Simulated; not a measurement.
# ZrPbO3 in I4/mcm, a phase reached by a soft mode: a soft mode frozen in, part 2 of 3

Wanted: the energy along a soft mode of ZrPbO3 in I4/mcm, a phase reached by a soft mode and the structure at the end.

DFT LDA, scalar-relativistic, plane waves, PAW; PAW set soft_1.

So far. Step 4 (The mode frozen in, largest atomic shift 0.22 Å): The run ends at a pressure of -0.27 GPa, with forces up to 0.19 eV/Å.

The structure was built from a prototype and need not be the compound's stable phase.

## 5. Energy along the mode, all amplitudes (two of the runs are shown above)

An imaginary frequency means negative curvature, so the energy should fall and then rise again as anharmonic terms take over.

This step gave:

```
depth at the lowest point sampled  : 3.352 meV/atom
largest atomic shift at that point : 0.22 Å
```

The energy from the parent by largest atomic shift:

| largest atomic shift (Å) | energy from the parent (meV/atom) |
| --- | --- |
| 0.000 | 0 |
| 0.040 | -0.179 |
| 0.080 | -0.689 |
| 0.140 | -1.87 |
| 0.220 | -3.35 |
| 0.320 | -2.13 |
| 0.450 | 13.8 |

Displacement at unit largest shift by atom:

| atom | x (Å) | y (Å) | z (Å) | size |
| --- | --- | --- | --- | --- |
| Pb1 | 0.00 | -0.16 | 0.00 | 0.16 |
| Pb2 | 0.00 | 0.16 | 0.00 | 0.16 |
| Zr3 | 0.00 | 0.00 | 0.00 | 0.00 |
| Zr4 | 0.00 | 0.00 | 0.00 | 0.00 |
| O5 | 0.00 | 0.00 | 0.54 | 0.54 |
| O6 | 0.00 | 0.00 | -0.54 | 0.54 |
| O7 | 0.00 | -1.00 | 0.00 | 1.00 |
| O8 | 0.00 | 1.00 | 0.00 | 1.00 |
| O9 | 0.00 | 0.00 | -0.54 | 0.54 |
| O10 | 0.00 | 0.00 | 0.54 | 0.54 |

The lowest of the steps tried is at 0.22 Å, 3.35 meV/atom below the parent; the bottom of the well need not coincide with a step.

## 6. Relaxing from the distorted cell

Starting from the lowest point found, all atoms and the cell are let go, so that strain and other modes of the same symmetry can join in.

File input.yaml:

```yaml
crystal:
  lattice:
    - [-2.8601501843, 2.8601501843, 4.1517477486]
    - [2.8601501843, -2.8601501843, 4.1517477486]
    - [2.8601501843, 2.8601501843, -4.1517477486]
  atoms:
    - { symbol: Pb, position: [0.743829259, 0.25, 0.493829259] }
    - { symbol: Pb, position: [0.256170741, 0.75, 0.506170741] }
    - { symbol: Zr, position: [0.0, 0.0, 0.0] }
    - { symbol: Zr, position: [0.5, 0.5, 0.0] }
    - { symbol: O, position: [0.7061151929, 0.2061151929, 0.8838298368] }
    - { symbol: O, position: [0.2938848071, 0.7938848071, 0.1161701633] }
    - { symbol: O, position: [0.7115404811, 0.75, -0.0384595189] }
    - { symbol: O, position: [0.2884595189, 0.25, 0.0384595189] }
    - { symbol: O, position: [0.1777146439, 0.2938848071, 0.5] }
    - { symbol: O, position: [0.8222853561, 0.7061151929, 0.5] }
kpoints:
  mp_grid: { grid: [8, 8, 8] }
hamiltonian:
  xc: lda
  pseudopotentials: { kind: paw, paw: { folder: soft_1 }, xc_functional: pbe }
scf:
  occupations: { method: fixed }
output:
  forces: true
  stress: true
  eigenvalues: true
relax:
  adjacent_minimum: "off"
  f_tol: 0.002
  max_steps: 120
  cell: { stress_tol: 0.03 }
```

On the command line:

```
$ dft run input.yaml --threads 4 --pin off --max-ram 16384MiB --backend cpu --events-out ev --progress --plain --runs-dir out
```

Numbers of over 12 decimals in the logs are rounded to 6 here.

The log of the run:

```text
[...]
Crystal: 10 atoms, lattice volume = 135.853 Å³
Basis set: ecut = 420 eV, 2677 PW (Γ)
Bands: 54, of which v1, the nominal top of the filled ones, is band 44 counted from 1 (43 counted from 0)
Symmetry: 4 space group operations
[...]
k-points: 150 of 512
[...]
SCF iter   1: F=—  HF=-34707.197081 eV  |F-HF|=—  |Δ(HF+E_count)|=         —  Δρ=5.35e-2  dr2=6.29e0  ethr=3.10e-3  ⟨swp⟩=5.0  Hψ=25945  notcnv=0  defer=1069
[...]
SCF iter   9: F=-34704.993702 eV  HF=-34704.993702 eV  |F-HF|=6.77e-9  |Δ(HF+E_count)|=   2.96e-8  Δρ=3.03e-6  dr2=1.73e-8  ethr=1.14e-10  ⟨swp⟩=13.2  Hψ=47971  notcnv=0
SCF 1 converged in 9 iterations: F = -34704.993702 eV  dr2 = 1.73e-8
[...]
relax step   1: F+E_penalty+E_count = -34704.99370178 eV  Δ(F+E_penalty+E_count) = +0.000e0 eV  max|allowed force component| = 1.909e-1 eV/Å  Δτ_max = 0.0000 Å  P = -0.267 GPa  Ω = 135.853 Å³  (9 SCF iters, dr2 threshold 1.00e-7 eV, accepted)
Crystal: 10 atoms, lattice volume = 135.858 Å³
Basis set: ecut = 420 eV, 2693 PW (Γ)
[...]
iter 1 solved again at ethr=8.31e-6 eV; its pass at ethr=3.10e-3 eV (dr2=7.32e-3 eV) is discarded
[...]
SCF iter   6: F=-34704.994398 eV  HF=-34704.994398 eV  |F-HF|=1.14e-7  |Δ(HF+E_count)|=   1.18e-6  Δρ=1.51e-5  dr2=2.65e-7  ethr=1.14e-9  ⟨swp⟩=12.6  Hψ=54208  notcnv=0
SCF 2 converged in 6 iterations: F = -34704.994398 eV  dr2 = 2.65e-7
relax step   2: F+E_penalty+E_count = -34704.99439751 eV  Δ(F+E_penalty+E_count) = -6.957e-4 eV  max|allowed force component| = 2.513e-1 eV/Å  Δτ_max = 0.0733 Å  P = +0.074 GPa  Ω = 135.858 Å³  energy of the carried Pulay correction = -1.574e-5 eV  (6 SCF iters, dr2 threshold 1.00e-6 eV, accepted)
Crystal: 10 atoms, lattice volume = 135.895 Å³
Basis set: ecut = 420 eV, 2689 PW (Γ)
[...]
SCF iter   6: F=-34705.011520 eV  HF=-34705.011521 eV  |F-HF|=1.06e-7  |Δ(HF+E_count)|=   2.91e-7  Δρ=1.16e-5  dr2=1.61e-7  ethr=1.14e-9  ⟨swp⟩=13.2  Hψ=48610  notcnv=0
SCF 3 converged in 6 iterations: F = -34705.011520 eV  dr2 = 1.61e-7
relax step   3: F+E_penalty+E_count = -34705.01152047 eV  Δ(F+E_penalty+E_count) = -1.712e-2 eV  max|allowed force component| = 1.029e-1 eV/Å  Δτ_max = 0.0357 Å  P = -0.059 GPa  Ω = 135.895 Å³  energy of the carried Pulay correction = -1.178e-4 eV  (6 SCF iters, dr2 threshold 1.00e-6 eV, accepted)
[...]
relax step   4: F+E_penalty+E_count = -34705.02311086 eV  Δ(F+E_penalty+E_count) = -1.159e-2 eV  max|allowed force component| = 2.582e-2 eV/Å  Δτ_max = 0.0783 Å  P = +0.047 GPa  Ω = 135.945 Å³  energy of the carried Pulay correction = -2.552e-4 eV  (7 SCF iters, dr2 threshold 6.61e-7 eV, accepted)
[...]
relax step   5: F+E_penalty+E_count = -34705.02451980 eV  Δ(F+E_penalty+E_count) = -1.409e-3 eV  max|allowed force component| = 3.147e-3 eV/Å  Δτ_max = 0.0249 Å  P = -0.091 GPa  Ω = 136.077 Å³  energy of the carried Pulay correction = -6.244e-4 eV  (6 SCF iters, dr2 threshold 3.07e-7 eV, accepted)
[...]
relax step   6: F+E_penalty+E_count = -34705.02483711 eV  Δ(F+E_penalty+E_count) = -3.173e-4 eV  max|allowed force component| = 6.985e-4 eV/Å  Δτ_max = 0.0049 Å  P = +0.018 GPa  Ω = 135.995 Å³  energy of the carried Pulay correction = -3.958e-4 eV  (6 SCF iters, dr2 threshold 8.53e-8 eV, accepted)
[...]
relax step   7: F+E_penalty+E_count = -34705.02574844 eV  Δ(F+E_penalty+E_count) = -9.113e-4 eV  max|allowed force component| = 6.691e-4 eV/Å  Δτ_max = 0.0000 Å  P = +0.028 GPa  Ω = 135.995 Å³  stress off target by 8.31e-2 GPa  SCF on the basis re-selected at this cell (its energy is not comparable with the rows above)  (6 SCF iters)
[...]
relax step   8: F+E_penalty+E_count = -34705.02572468 eV  Δ(F+E_penalty+E_count) = +2.376e-5 eV  max|allowed force component| = 2.904e-4 eV/Å  Δτ_max = 0.0030 Å  P = -0.002 GPa  Ω = 136.016 Å³  energy of the carried Pulay correction = -5.648e-5 eV  (6 SCF iters, dr2 threshold 1.73e-8 eV, accepted)
[...]
SCF iter   5: F=-34705.025806 eV  HF=-34705.025806 eV  |F-HF|=0.00e0  |Δ(HF+E_count)|=  2.18e-11  Δρ=9.55e-8  dr2=1.08e-11  ethr=1.00e-12  ⟨swp⟩=11.2  Hψ=39572  notcnv=0
SCF 9 converged in 5 iterations: F = -34705.025806 eV  dr2 = 1.08e-11
relax step   9: F+E_penalty+E_count = -34705.02580625 eV  Δ(F+E_penalty+E_count) = -8.158e-5 eV  max|allowed force component| = 2.848e-4 eV/Å  Δτ_max = 0.0000 Å  P = -0.002 GPa  Ω = 136.016 Å³  stress off target by 3.68e-3 GPa  SCF on the basis re-selected at this cell (its energy is not comparable with the rows above)  (5 SCF iters)
[...]
SCF converged after 5 iterations
Free energy (F): -34705.025806 eV
[...]
Internal energy: -34705.025806 eV  (E = F + TS)
E sigma→0 (E₀):  -34705.025806 eV
Fermi energy:    10.573440 eV
[...]
--- Forces (eV/Å), atoms counted from 1 ---
  atom   1  Pb     0.00000000     0.00028483     0.00000000
  atom   2  Pb    -0.00000000    -0.00028483     0.00000000
  atom   3  Zr    -0.00000000     0.00000000     0.00000000
  atom   4  Zr    -0.00000000     0.00000000     0.00000000
  atom   5  O      0.00028139     0.00023457     0.00027571
  atom   6  O     -0.00028139    -0.00023457    -0.00027571
  atom   7  O     -0.00000000    -0.00001937    -0.00000000
  atom   8  O      0.00000000     0.00001937     0.00000000
  atom   9  O     -0.00028139     0.00023457    -0.00027571
  atom  10  O      0.00028139    -0.00023457     0.00027571
  max |Σ_I F_I| component: 0.00e0 eV/Å
--- Stress (GPa, compression-positive) ---
       -0.003494      -0.000000      -0.000436
       -0.000000      -0.000221       0.000000
       -0.000436       0.000000      -0.002662
  P = ⅓ Tr σ = -0.0021 GPa (-0.021 kbar)
--- Band table (eV; the first three rows and the last of 150) ---
  k-point 0: bands = [... 40 lower, 9.6018, 9.6512, 9.6532, 9.8168, 13.6732, 13.6982, 13.8805, 16.2499, ... 6 higher]
  k-point 1: bands = [... 40 lower, 9.4822, 9.6451, 9.6714, 9.9183, 13.6791, 13.9776, 14.1490, 15.7967, ... 6 higher]
  k-point 2: bands = [... 40 lower, 9.4303, 9.5140, 9.5355, 9.9706, 13.6628, 14.4773, 14.6499, 14.7784, ... 6 higher]
  k-point 149: bands = [... 40 lower, 9.1688, 9.4271, 9.5365, 10.5734, 13.6853, 13.9665, 14.7311, 14.7367, ... 6 higher]
--- Relaxed structure (7 steps of the walk, 7 accepted, 2 SCFs on fresh bases) ---
  F+E_penalty+E_count = -34705.02580625 eV   max|allowed force component| = 2.848e-4 eV/Å   (the final SCF, on the basis selected at the relaxed cell)
  cell:  # Å, volume = 136.0158 Å³
    - [-2.885885, 2.886867, 4.129051]
    - [2.841052, -2.886867, 4.098166]
    - [2.885885, 2.886867, -4.129051]
  atoms:
    - { symbol: Pb, position: [0.739971, 0.25, 0.489971] }
    - { symbol: Pb, position: [0.260029, 0.750000, 0.510029] }
    - { symbol: Zr, position: [0, 0, 0] }
    - { symbol: Zr, position: [0.5, 0.500000, -5.984795992119984e-17] }
    - { symbol: O, position: [0.726143, 0.226056, 0.904814] }
    - { symbol: O, position: [0.273857, 0.773944, 0.095186] }
    - { symbol: O, position: [0.693339, 0.75, -0.056661] }
    - { symbol: O, position: [0.306661, 0.250000, 0.056661] }
    - { symbol: O, position: [0.178758, 0.273944, 0.500087] }
    - { symbol: O, position: [0.821242, 0.726056, 0.499913] }
```

It took 2.8 min on 4 threads of Arm Neoverse V1, shared host; peak memory 1 GiB; 11 min of CPU time.

Step by step:

| step | energy less that of the first step (eV) | largest force component (eV/Å) | pressure (GPa) | volume (Å³) |
| --- | --- | --- | --- | --- |
| 1 | 0.0000 | 0.1909 | -0.27 | 135.85 |
| 2 | -0.0007 | 0.2513 | 0.07 | 135.86 |
| 3 | -0.0178 | 0.1029 | -0.06 | 135.90 |
| 4 | -0.0294 | 0.0258 | 0.05 | 135.94 |
| 5 | -0.0308 | 0.0031 | -0.09 | 136.08 |
| 6 | -0.0311 | 0.0007 | 0.02 | 136.00 |
| 7* | -0.0320 | 0.0007 | 0.03 | 136.00 |
| 8 | -0.0320 | 0.0003 | 0.00 | 136.02 |
| 9* | -0.0321 | 0.0003 | 0.00 | 136.02 |

Relaxation steps marked * repeat the geometry before them on a plane-wave basis chosen anew for their cell, so energy and pressure can jump there.

The run keeps the 4 symmetry operations that it works with, so distortions that break them were not tested.

| cell as run | before | after | change |
| --- | --- | --- | --- |
| a (Å) | 5.796 | 5.806 | +0.2 % |
| b (Å) | 5.796 | 5.762 | -0.6 % |
| c (Å) | 5.796 | 5.806 | +0.2 % |
| α (°) | 120.87 | 120.65 | -0.2 % |
| β (°) | 120.87 | 120.37 | -0.4 % |
| γ (°) | 88.51 | 89.33 | +0.9 % |
| volume (Å³/atom) | 13.59 | 13.60 | +0.1 % |

The atoms that moved most (Å, as changes of fractional coordinates times the final cell):

| atom | dx | dy | dz | length |
| --- | --- | --- | --- | --- |
| O10 | 0.059 | -0.061 | 0.078 | 0.115 |
| O5 | 0.059 | 0.061 | 0.078 | 0.115 |
| O6 | -0.059 | -0.061 | -0.078 | 0.115 |
| O9 | -0.059 | 0.061 | -0.078 | 0.115 |
| O7 | 0.000 | -0.105 | 0.000 | 0.105 |
| O8 | 0.000 | 0.105 | 0.000 | 0.105 |
| Pb1 | 0.000 | -0.022 | 0.000 | 0.022 |
| Pb2 | 0.000 | 0.022 | 0.000 | 0.022 |

Numbers from this step:

* pressure: -0.002126 GPa
* gap on the k-mesh: 2.396 eV
* volume per atom: 13.60 Å³

The distorted start has space group C2/c; the relaxation ends in C2/c.

## 7. The new phase in its own primitive cell

The relaxed structure is symmetrised, reduced to its primitive cell and relaxed tightly, as its phonons need.

File input.yaml:

```yaml
crystal:
  lattice:
    - [4.9866361809, -2.886867273, 0.0]
    - [4.9866361809, 2.886867273, 0.0]
    - [-3.2374437189, 0.0, 4.7241637679]
  atoms:
    - { symbol: Pb, position: [0.7600287795, 0.2399712205, 0.75] }
    - { symbol: Pb, position: [0.2399712205, 0.7600287795, 0.25] }
    - { symbol: Zr, position: [0.0, 0.5, 0.5] }
    - { symbol: Zr, position: [0.5, 0.0, 0.0] }
    - { symbol: O, position: [0.3212419549, 0.226142705, 0.3213289013] }
    - { symbol: O, position: [0.6787580451, 0.773857295, 0.6786710987] }
    - { symbol: O, position: [0.8066607245, 0.1933392755, 0.25] }
    - { symbol: O, position: [0.1933392755, 0.8066607245, 0.75] }
    - { symbol: O, position: [0.773857295, 0.6787580451, 0.1786710987] }
    - { symbol: O, position: [0.226142705, 0.3212419549, 0.8213289013] }
kpoints:
  mp_grid: { grid: [6, 6, 6] }
hamiltonian:
  xc: lda
  pseudopotentials: { kind: paw, paw: { folder: soft_1 }, xc_functional: pbe }
scf:
  occupations: { method: fixed }
output:
  forces: true
  stress: true
  eigenvalues: true
relax:
  adjacent_minimum: "off"
  f_tol: 0.001
  max_steps: 60
  cell: { stress_tol: 0.01 }
```

The log of the run:

```text
[...]
Crystal: 10 atoms, lattice volume = 136.016 Å³
Basis set: ecut = 420 eV, 2693 PW (Γ)
Bands: 54, of which v1, the nominal top of the filled ones, is band 44 counted from 1 (43 counted from 0)
Symmetry: 4 space group operations
[...]
k-points: 68 of 216
[...]
- { symbol: Zr, position: [0.0, 0.5, 0.5] }
    - { symbol: Zr, position: [0.5, 0.0, 0.0] }
    - { symbol: O, position: [0.3212419549, 0.226142705, 0.3213289013] }
    - { symbol: O, position: [0.6787580451, 0.773857295, 0.6786710987] }
    - { symbol: O, position: [0.806661, 0.193339, 0.25] }
    - { symbol: O, position: [0.193339, 0.806661, 0.75] }
    - { symbol: O, position: [0.773857, 0.6787580451, 0.1786710987] }
    - { symbol: O, position: [0.226142705, 0.3212419549, 0.8213289013] }
[key lines of the parts left out:]
SCF converged after 7 iterations
Free energy (F): -34705.025806 eV
Fermi energy:    10.573446 eV
P = ⅓ Tr σ = -0.0020 GPa (-0.020 kbar)
```

Wall time 20 s (4 threads); peak memory 0.71 GiB; 78 s of CPU time.

Little changed from the start: no atom moved by 0.005 Å and no cell edge by 0.1 %.

Numbers from this step:

```yaml
pressure: -0.002036 GPa
direct_gap_on_mesh: 2.503 eV
```

The largest force component left is 0.39 meV/Å and the pressure is -0.002 GPa, within the tolerances set. The cell now holds 13.60 Å³/atom.

[end of part 2 of 3]

[Logs are printed without paths, hosts, clocks, repeated set-up lines and the standing remarks that a program may print on its own settings, such as how far it seeks lower states.]

[Hosts, paths, dates, database ids (printed as entryN), source tags and the programs' standing remarks are cut or masked in the printed files.]
